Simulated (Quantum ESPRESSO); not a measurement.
# 1T-HfS2, 2 layers, AA stacking: a series in biaxial strain, part 6 of 7

Wanted: a table for 1T-HfS2, 2 layers, AA stacking against biaxial strain, and what can be fitted to it.

Quantum ESPRESSO 7.5; plane-wave DFT, PBE, GBRV ultrasoft pseudopotentials.

So far. Step 9 (Relaxation with pw.x, 3 %): The relaxation lowers the energy by 9 meV an atom.

### 11. Relaxing the ions, 4 %

Level of this step: plane-wave DFT, PBE-D3(BJ), GBRV ultrasoft pseudopotentials (Quantum ESPRESSO 7.5).

File m8.relax.in:

```
&control
  prefix = 'm8.relax'
  outdir = './out'
  pseudo_dir = './pseudo'
  nstep = 40
  forc_conv_thr = 0.0003
  calculation = 'relax'
  tstress = .true.
/
&system
  ibrav = 0
  nat = 6
  ntyp = 2
  ecutwfc = 50
  ecutrho = 250
  vdw_corr = 'grimme-d3'
  dftd3_version = 4
  occupations = 'smearing'
  smearing = 'fd'
  degauss = 0.002
/
&electrons
  conv_thr = 1e-09
  mixing_beta = 0.4
  electron_maxstep = 120
  mixing_mode = 'plain'
/
&ions
/
ATOMIC_SPECIES
  S   32.0600  s_pbe_v1.4.uspp.F.UPF
  Hf  178.4900  hf_pbe_v1.uspp.F.UPF
CELL_PARAMETERS angstrom
  3.76118528136000 0.00000000000000 0.00000000000000
  -1.88059264120000 3.25728200200000 0.00000000000000
  0.00000000000000 0.00000000000000 24.62431838100000
ATOMIC_POSITIONS crystal
  S   0.666666666700 0.333333333300 0.322981570700
  Hf  0.000000000000 0.000000000000 0.382025112400
  S   0.333333333300 0.666666666700 0.440948283700
  S   0.666666666700 0.333333333300 0.559051716300
  Hf  0.000000000000 0.000000000000 0.617974887600
  S   0.333333333300 0.666666666700 0.677018429300
K_POINTS automatic
  12 12 1 0 0 0
```

On the command line:

```sh
$ OMP_NUM_THREADS=1 mpirun -n 4 pw.x -nk 4 -in m8.relax.in > m8.relax.out
```

Log:

```text
[banner, memory and clock lines left out]
Program PWSCF v.7.5 starts
[...]
Message from routine setup:
[...]
number of electrons       =        48.00
     number of Kohn-Sham states=           29
     kinetic-energy cutoff     =      50.0000  Ry
     charge density cutoff     =     250.0000  Ry
[...]
number of k points=    19  Fermi-Dirac smearing, width (Ry)=  0.0020
[...]
Dense  grid:   135745 G-vectors     FFT dimensions: (  36,  36, 240)
[...]
negative rho (up, down):  2.393E-01 0.000E+00
     Starting wfcs are   42 randomized atomic wfcs
[...]
negative rho (up, down):  2.318E-01 0.000E+00
[...]
estimated scf accuracy    <       2.30957894 Ry
[...]
negative rho (up, down):  2.310E-01 0.000E+00
[...]
estimated scf accuracy    <       0.44278041 Ry
[...]
negative rho (up, down):  2.327E-01 0.000E+00
[...]
estimated scf accuracy    <       0.04471126 Ry
[...]
negative rho (up, down):  2.344E-01 0.000E+00
[...]
estimated scf accuracy    <       0.02063211 Ry
[...]
negative rho (up, down):  2.347E-01 0.000E+00
[...]
estimated scf accuracy    <       0.01675064 Ry
[...]
negative rho (up, down):  2.349E-01 0.000E+00
[...]
estimated scf accuracy    <       0.00613605 Ry
[...]
negative rho (up, down):  2.355E-01 0.000E+00
[...]
estimated scf accuracy    <       0.00142569 Ry
[...]
negative rho (up, down):  2.356E-01 0.000E+00
[...]
estimated scf accuracy    <       0.00005719 Ry
[...]
negative rho (up, down):  2.356E-01 0.000E+00
[...]
estimated scf accuracy    <       0.00000232 Ry
[...]
negative rho (up, down):  2.356E-01 0.000E+00
[...]
estimated scf accuracy    <       0.00000080 Ry
[...]
negative rho (up, down):  2.356E-01 0.000E+00
[...]
estimated scf accuracy    <       0.00000003 Ry
[...]
negative rho (up, down):  2.356E-01 0.000E+00
[...]
estimated scf accuracy    <       0.00000005 Ry
[...]
negative rho (up, down):  2.356E-01 0.000E+00
[...]
the Fermi energy is     0.3161 ev
!    total energy              =    -415.11619686 Ry
     estimated scf accuracy    <          8.0E-10 Ry
     smearing contrib. (-TS)   =      -0.00000000 Ry
     internal energy E=F+TS    =    -415.11619686 Ry
[...]
one-electron contribution =   -1707.54984333 Ry
     hartree contribution      =     855.99125775 Ry
     xc contribution           =    -184.99985361 Ry
     ewald contribution        =     621.55238125 Ry
[...]
convergence has been achieved in  13 iterations
     negative rho (up, down):  2.356E-01 0.000E+00
[...]
Total force =     0.054301     Total SCF correction =     0.000072
[...]
negative rho (up, down):  2.356E-01 0.000E+00
[...]
negative rho (up, down):  2.355E-01 0.000E+00
[...]
negative rho (up, down):  2.355E-01 0.000E+00
[...]
estimated scf accuracy    <       0.00019417 Ry
[...]
negative rho (up, down):  2.355E-01 0.000E+00
[...]
estimated scf accuracy    <       0.00003589 Ry
[...]
negative rho (up, down):  2.355E-01 0.000E+00
[...]
estimated scf accuracy    <       0.00000490 Ry
[...]
negative rho (up, down):  2.355E-01 0.000E+00
[...]
estimated scf accuracy    <       0.00000437 Ry
[...]
negative rho (up, down):  2.355E-01 0.000E+00
[...]
estimated scf accuracy    <       0.00000169 Ry
[...]
negative rho (up, down):  2.355E-01 0.000E+00
[...]
estimated scf accuracy    <       0.00000050 Ry
[...]
negative rho (up, down):  2.355E-01 0.000E+00
[...]
estimated scf accuracy    <       0.00000002 Ry
[...]
negative rho (up, down):  2.355E-01 0.000E+00
[...]
estimated scf accuracy    <       0.00000001 Ry
[...]
negative rho (up, down):  2.355E-01 0.000E+00
[...]
the Fermi energy is     0.3177 ev
!    total energy              =    -415.11883578 Ry
     estimated scf accuracy    <          6.4E-10 Ry
     smearing contrib. (-TS)   =      -0.00000000 Ry
     internal energy E=F+TS    =    -415.11883578 Ry
[...]
one-electron contribution =   -1711.43813962 Ry
     hartree contribution      =     857.95070542 Ry
     xc contribution           =    -185.03045467 Ry
     ewald contribution        =     623.50931313 Ry
[...]
convergence has been achieved in   9 iterations
     negative rho (up, down):  2.355E-01 0.000E+00
[...]
Total force =     0.042855     Total SCF correction =     0.000059
[...]
negative rho (up, down):  2.355E-01 0.000E+00
[...]
negative rho (up, down):  2.355E-01 0.000E+00
[...]
negative rho (up, down):  2.355E-01 0.000E+00
[...]
estimated scf accuracy    <       0.00023202 Ry
[...]
negative rho (up, down):  2.355E-01 0.000E+00
[...]
estimated scf accuracy    <       0.00004399 Ry
[...]
negative rho (up, down):  2.355E-01 0.000E+00
[...]
estimated scf accuracy    <       0.00000652 Ry
[...]
negative rho (up, down):  2.355E-01 0.000E+00
[...]
estimated scf accuracy    <       0.00000314 Ry
[...]
negative rho (up, down):  2.355E-01 0.000E+00
[...]
estimated scf accuracy    <       0.00000131 Ry
[...]
negative rho (up, down):  2.355E-01 0.000E+00
[...]
estimated scf accuracy    <       0.00000028 Ry
[...]
negative rho (up, down):  2.355E-01 0.000E+00
[...]
estimated scf accuracy    <          4.6E-09 Ry
[...]
negative rho (up, down):  2.355E-01 0.000E+00
[...]
estimated scf accuracy    <          1.3E-09 Ry
[...]
negative rho (up, down):  2.355E-01 0.000E+00
[...]
the Fermi energy is     0.3361 ev
!    total energy              =    -415.12100492 Ry
     estimated scf accuracy    <          8.0E-11 Ry
     smearing contrib. (-TS)   =      -0.00000000 Ry
     internal energy E=F+TS    =    -415.12100492 Ry
[...]
one-electron contribution =   -1715.75168225 Ry
     hartree contribution      =     860.12454142 Ry
     xc contribution           =    -185.06424024 Ry
     ewald contribution        =     625.68076837 Ry
[...]
convergence has been achieved in   9 iterations
     negative rho (up, down):  2.355E-01 0.000E+00
[...]
Total force =     0.030169     Total SCF correction =     0.000025
[...]
negative rho (up, down):  2.355E-01 0.000E+00
[...]
negative rho (up, down):  2.354E-01 0.000E+00
[...]
negative rho (up, down):  2.354E-01 0.000E+00
[...]
estimated scf accuracy    <       0.00054839 Ry
[...]
negative rho (up, down):  2.354E-01 0.000E+00
[...]
estimated scf accuracy    <       0.00011101 Ry
[...]
hartree contribution      =     865.40346133 Ry
     xc contribution           =    -185.14465777 Ry
     ewald contribution        =     630.95223634 Ry
[...]
convergence has been achieved in  10 iterations
     negative rho (up, down):  2.353E-01 0.000E+00
[...]
Total force =     0.001192     Total SCF correction =     0.000050
[...]
negative rho (up, down):  2.353E-01 0.000E+00
[...]
negative rho (up, down):  2.353E-01 0.000E+00
[...]
negative rho (up, down):  2.353E-01 0.000E+00
[...]
estimated scf accuracy    <       0.00000337 Ry
[...]
negative rho (up, down):  2.353E-01 0.000E+00
[...]
estimated scf accuracy    <       0.00001046 Ry
[...]
negative rho (up, down):  2.353E-01 0.000E+00
[...]
estimated scf accuracy    <       0.00000011 Ry
[...]
negative rho (up, down):  2.353E-01 0.000E+00
[...]
estimated scf accuracy    <       0.00000013 Ry
[...]
negative rho (up, down):  2.353E-01 0.000E+00
[...]
estimated scf accuracy    <       0.00000002 Ry
[...]
negative rho (up, down):  2.353E-01 0.000E+00
[...]
estimated scf accuracy    <          1.3E-10 Ry
[...]
negative rho (up, down):  2.353E-01 0.000E+00
[...]
estimated scf accuracy    <          3.1E-11 Ry
[...]
negative rho (up, down):  2.353E-01 0.000E+00
[...]
estimated scf accuracy    <          8.7E-11 Ry
[...]
negative rho (up, down):  2.353E-01 0.000E+00
[...]
the Fermi energy is     0.3765 ev
!    total energy              =    -415.12310631 Ry
     estimated scf accuracy    <          6.2E-13 Ry
     smearing contrib. (-TS)   =      -0.00000000 Ry
     internal energy E=F+TS    =    -415.12310631 Ry
[...]
one-electron contribution =   -1726.35233932 Ry
     hartree contribution      =     865.46748212 Ry
     xc contribution           =    -185.14436056 Ry
     ewald contribution        =     631.01682400 Ry
[...]
convergence has been achieved in   9 iterations
     negative rho (up, down):  2.353E-01 0.000E+00
[...]
Total force =     0.001158     Total SCF correction =     0.000004
[...]
negative rho (up, down):  2.353E-01 0.000E+00
[...]
WARNING: bfgs curvature condition failed, Theta= 0.856
[...]
negative rho (up, down):  2.353E-01 0.000E+00
[...]
negative rho (up, down):  2.353E-01 0.000E+00
[...]
estimated scf accuracy    <       0.00000635 Ry
[...]
negative rho (up, down):  2.353E-01 0.000E+00
[...]
estimated scf accuracy    <       0.00001973 Ry
[...]
negative rho (up, down):  2.353E-01 0.000E+00
[...]
estimated scf accuracy    <       0.00000020 Ry
[...]
negative rho (up, down):  2.353E-01 0.000E+00
[...]
estimated scf accuracy    <       0.00000036 Ry
[...]
negative rho (up, down):  2.353E-01 0.000E+00
[...]
estimated scf accuracy    <       0.00000010 Ry
[...]
negative rho (up, down):  2.353E-01 0.000E+00
[...]
estimated scf accuracy    <          1.7E-09 Ry
[...]
negative rho (up, down):  2.353E-01 0.000E+00
[...]
estimated scf accuracy    <          1.2E-09 Ry
[...]
negative rho (up, down):  2.353E-01 0.000E+00
[...]
estimated scf accuracy    <          1.1E-09 Ry
[...]
negative rho (up, down):  2.353E-01 0.000E+00
[...]
estimated scf accuracy    <          1.6E-11 Ry
[...]
negative rho (up, down):  2.353E-01 0.000E+00
[...]
estimated scf accuracy    <          3.6E-11 Ry
[...]
negative rho (up, down):  2.353E-01 0.000E+00
[...]
the Fermi energy is     0.3763 ev
!    total energy              =    -415.12310810 Ry
     estimated scf accuracy    <          5.0E-12 Ry
     smearing contrib. (-TS)   =      -0.00000000 Ry
     internal energy E=F+TS    =    -415.12310810 Ry
[...]
one-electron contribution =   -1726.55243263 Ry
     hartree contribution      =     865.56731926 Ry
     xc contribution           =    -185.14417980 Ry
     ewald contribution        =     631.11690502 Ry
[...]
convergence has been achieved in  11 iterations
     negative rho (up, down):  2.353E-01 0.000E+00
[...]
Total force =     0.001146     Total SCF correction =     0.000010
[...]
negative rho (up, down):  2.353E-01 0.000E+00
[...]
negative rho (up, down):  2.352E-01 0.000E+00
[...]
negative rho (up, down):  2.352E-01 0.000E+00
[...]
estimated scf accuracy    <       0.00001807 Ry
[...]
negative rho (up, down):  2.344E-01 0.000E+00
[...]
negative rho (up, down):  2.344E-01 0.000E+00
[...]
estimated scf accuracy    <       0.00049929 Ry
[...]
negative rho (up, down):  2.343E-01 0.000E+00
[...]
estimated scf accuracy    <       0.00150372 Ry
[...]
negative rho (up, down):  2.343E-01 0.000E+00
[...]
estimated scf accuracy    <       0.00001596 Ry
[...]
negative rho (up, down):  2.343E-01 0.000E+00
[...]
estimated scf accuracy    <       0.00004447 Ry
[...]
negative rho (up, down):  2.343E-01 0.000E+00
[...]
estimated scf accuracy    <       0.00001637 Ry
[...]
negative rho (up, down):  2.343E-01 0.000E+00
[...]
estimated scf accuracy    <       0.00000418 Ry
[...]
negative rho (up, down):  2.343E-01 0.000E+00
[...]
estimated scf accuracy    <       0.00000040 Ry
[...]
negative rho (up, down):  2.343E-01 0.000E+00
[...]
estimated scf accuracy    <       0.00000002 Ry
[...]
negative rho (up, down):  2.343E-01 0.000E+00
[...]
estimated scf accuracy    <          9.9E-09 Ry
[...]
negative rho (up, down):  2.343E-01 0.000E+00
[...]
estimated scf accuracy    <          2.3E-09 Ry
[...]
negative rho (up, down):  2.343E-01 0.000E+00
[...]
estimated scf accuracy    <          6.4E-11 Ry
[...]
negative rho (up, down):  2.343E-01 0.000E+00
[...]
estimated scf accuracy    <          1.7E-10 Ry
[...]
negative rho (up, down):  2.343E-01 0.000E+00
[...]
the Fermi energy is     0.3757 ev
!    total energy              =    -415.12314840 Ry
     estimated scf accuracy    <          3.8E-12 Ry
     smearing contrib. (-TS)   =      -0.00000000 Ry
     internal energy E=F+TS    =    -415.12314840 Ry
[...]
one-electron contribution =   -1731.84394614 Ry
     hartree contribution      =     868.21187917 Ry
     xc contribution           =    -185.14424623 Ry
     ewald contribution        =     633.76407730 Ry
[...]
convergence has been achieved in  13 iterations
     negative rho (up, down):  2.343E-01 0.000E+00
[...]
Total force =     0.001124     Total SCF correction =     0.000008
[...]
negative rho (up, down):  2.343E-01 0.000E+00
[...]
negative rho (up, down):  2.333E-01 0.000E+00
[...]
negative rho (up, down):  2.333E-01 0.000E+00
[...]
estimated scf accuracy    <       0.00119677 Ry
[...]
negative rho (up, down):  2.333E-01 0.000E+00
[...]
estimated scf accuracy    <       0.00374652 Ry
[...]
negative rho (up, down):  2.333E-01 0.000E+00
[...]
estimated scf accuracy    <       0.00004547 Ry
[...]
negative rho (up, down):  2.333E-01 0.000E+00
[...]
estimated scf accuracy    <       0.00009375 Ry
[...]
negative rho (up, down):  2.333E-01 0.000E+00
[...]
estimated scf accuracy    <       0.00003249 Ry
[...]
negative rho (up, down):  2.333E-01 0.000E+00
[...]
estimated scf accuracy    <       0.00000542 Ry
[...]
negative rho (up, down):  2.333E-01 0.000E+00
[...]
estimated scf accuracy    <       0.00000065 Ry
[...]
negative rho (up, down):  2.333E-01 0.000E+00
[...]
estimated scf accuracy    <       0.00000069 Ry
[...]
negative rho (up, down):  2.333E-01 0.000E+00
[...]
estimated scf accuracy    <       0.00000015 Ry
[...]
negative rho (up, down):  2.333E-01 0.000E+00
[...]
estimated scf accuracy    <       0.00000001 Ry
[...]
negative rho (up, down):  2.333E-01 0.000E+00
[...]
estimated scf accuracy    <       0.00000001 Ry
[...]
negative rho (up, down):  2.333E-01 0.000E+00
[...]
estimated scf accuracy    <          1.5E-09 Ry
[...]
```

Wall time 18 min (4 MPI ranks of Arm Neoverse V1, shared host); peak memory 1.5 GiB.

[end of part 6 of 7]

[Logs are printed without paths, hosts, clocks, repeated set-up lines and the standing remarks that a program may print on its own settings, such as how far it seeks lower states.]

[Hosts, paths, dates, database ids (printed as entryN), source tags and the programs' standing remarks are cut or masked in the printed files.]

[Maps of the electrostatic potential energy from the unnamed code leave out the sawtooth potential of an applied field or a dipole correction, so their vacuum need not be flat; planar profiles and work functions include it.]
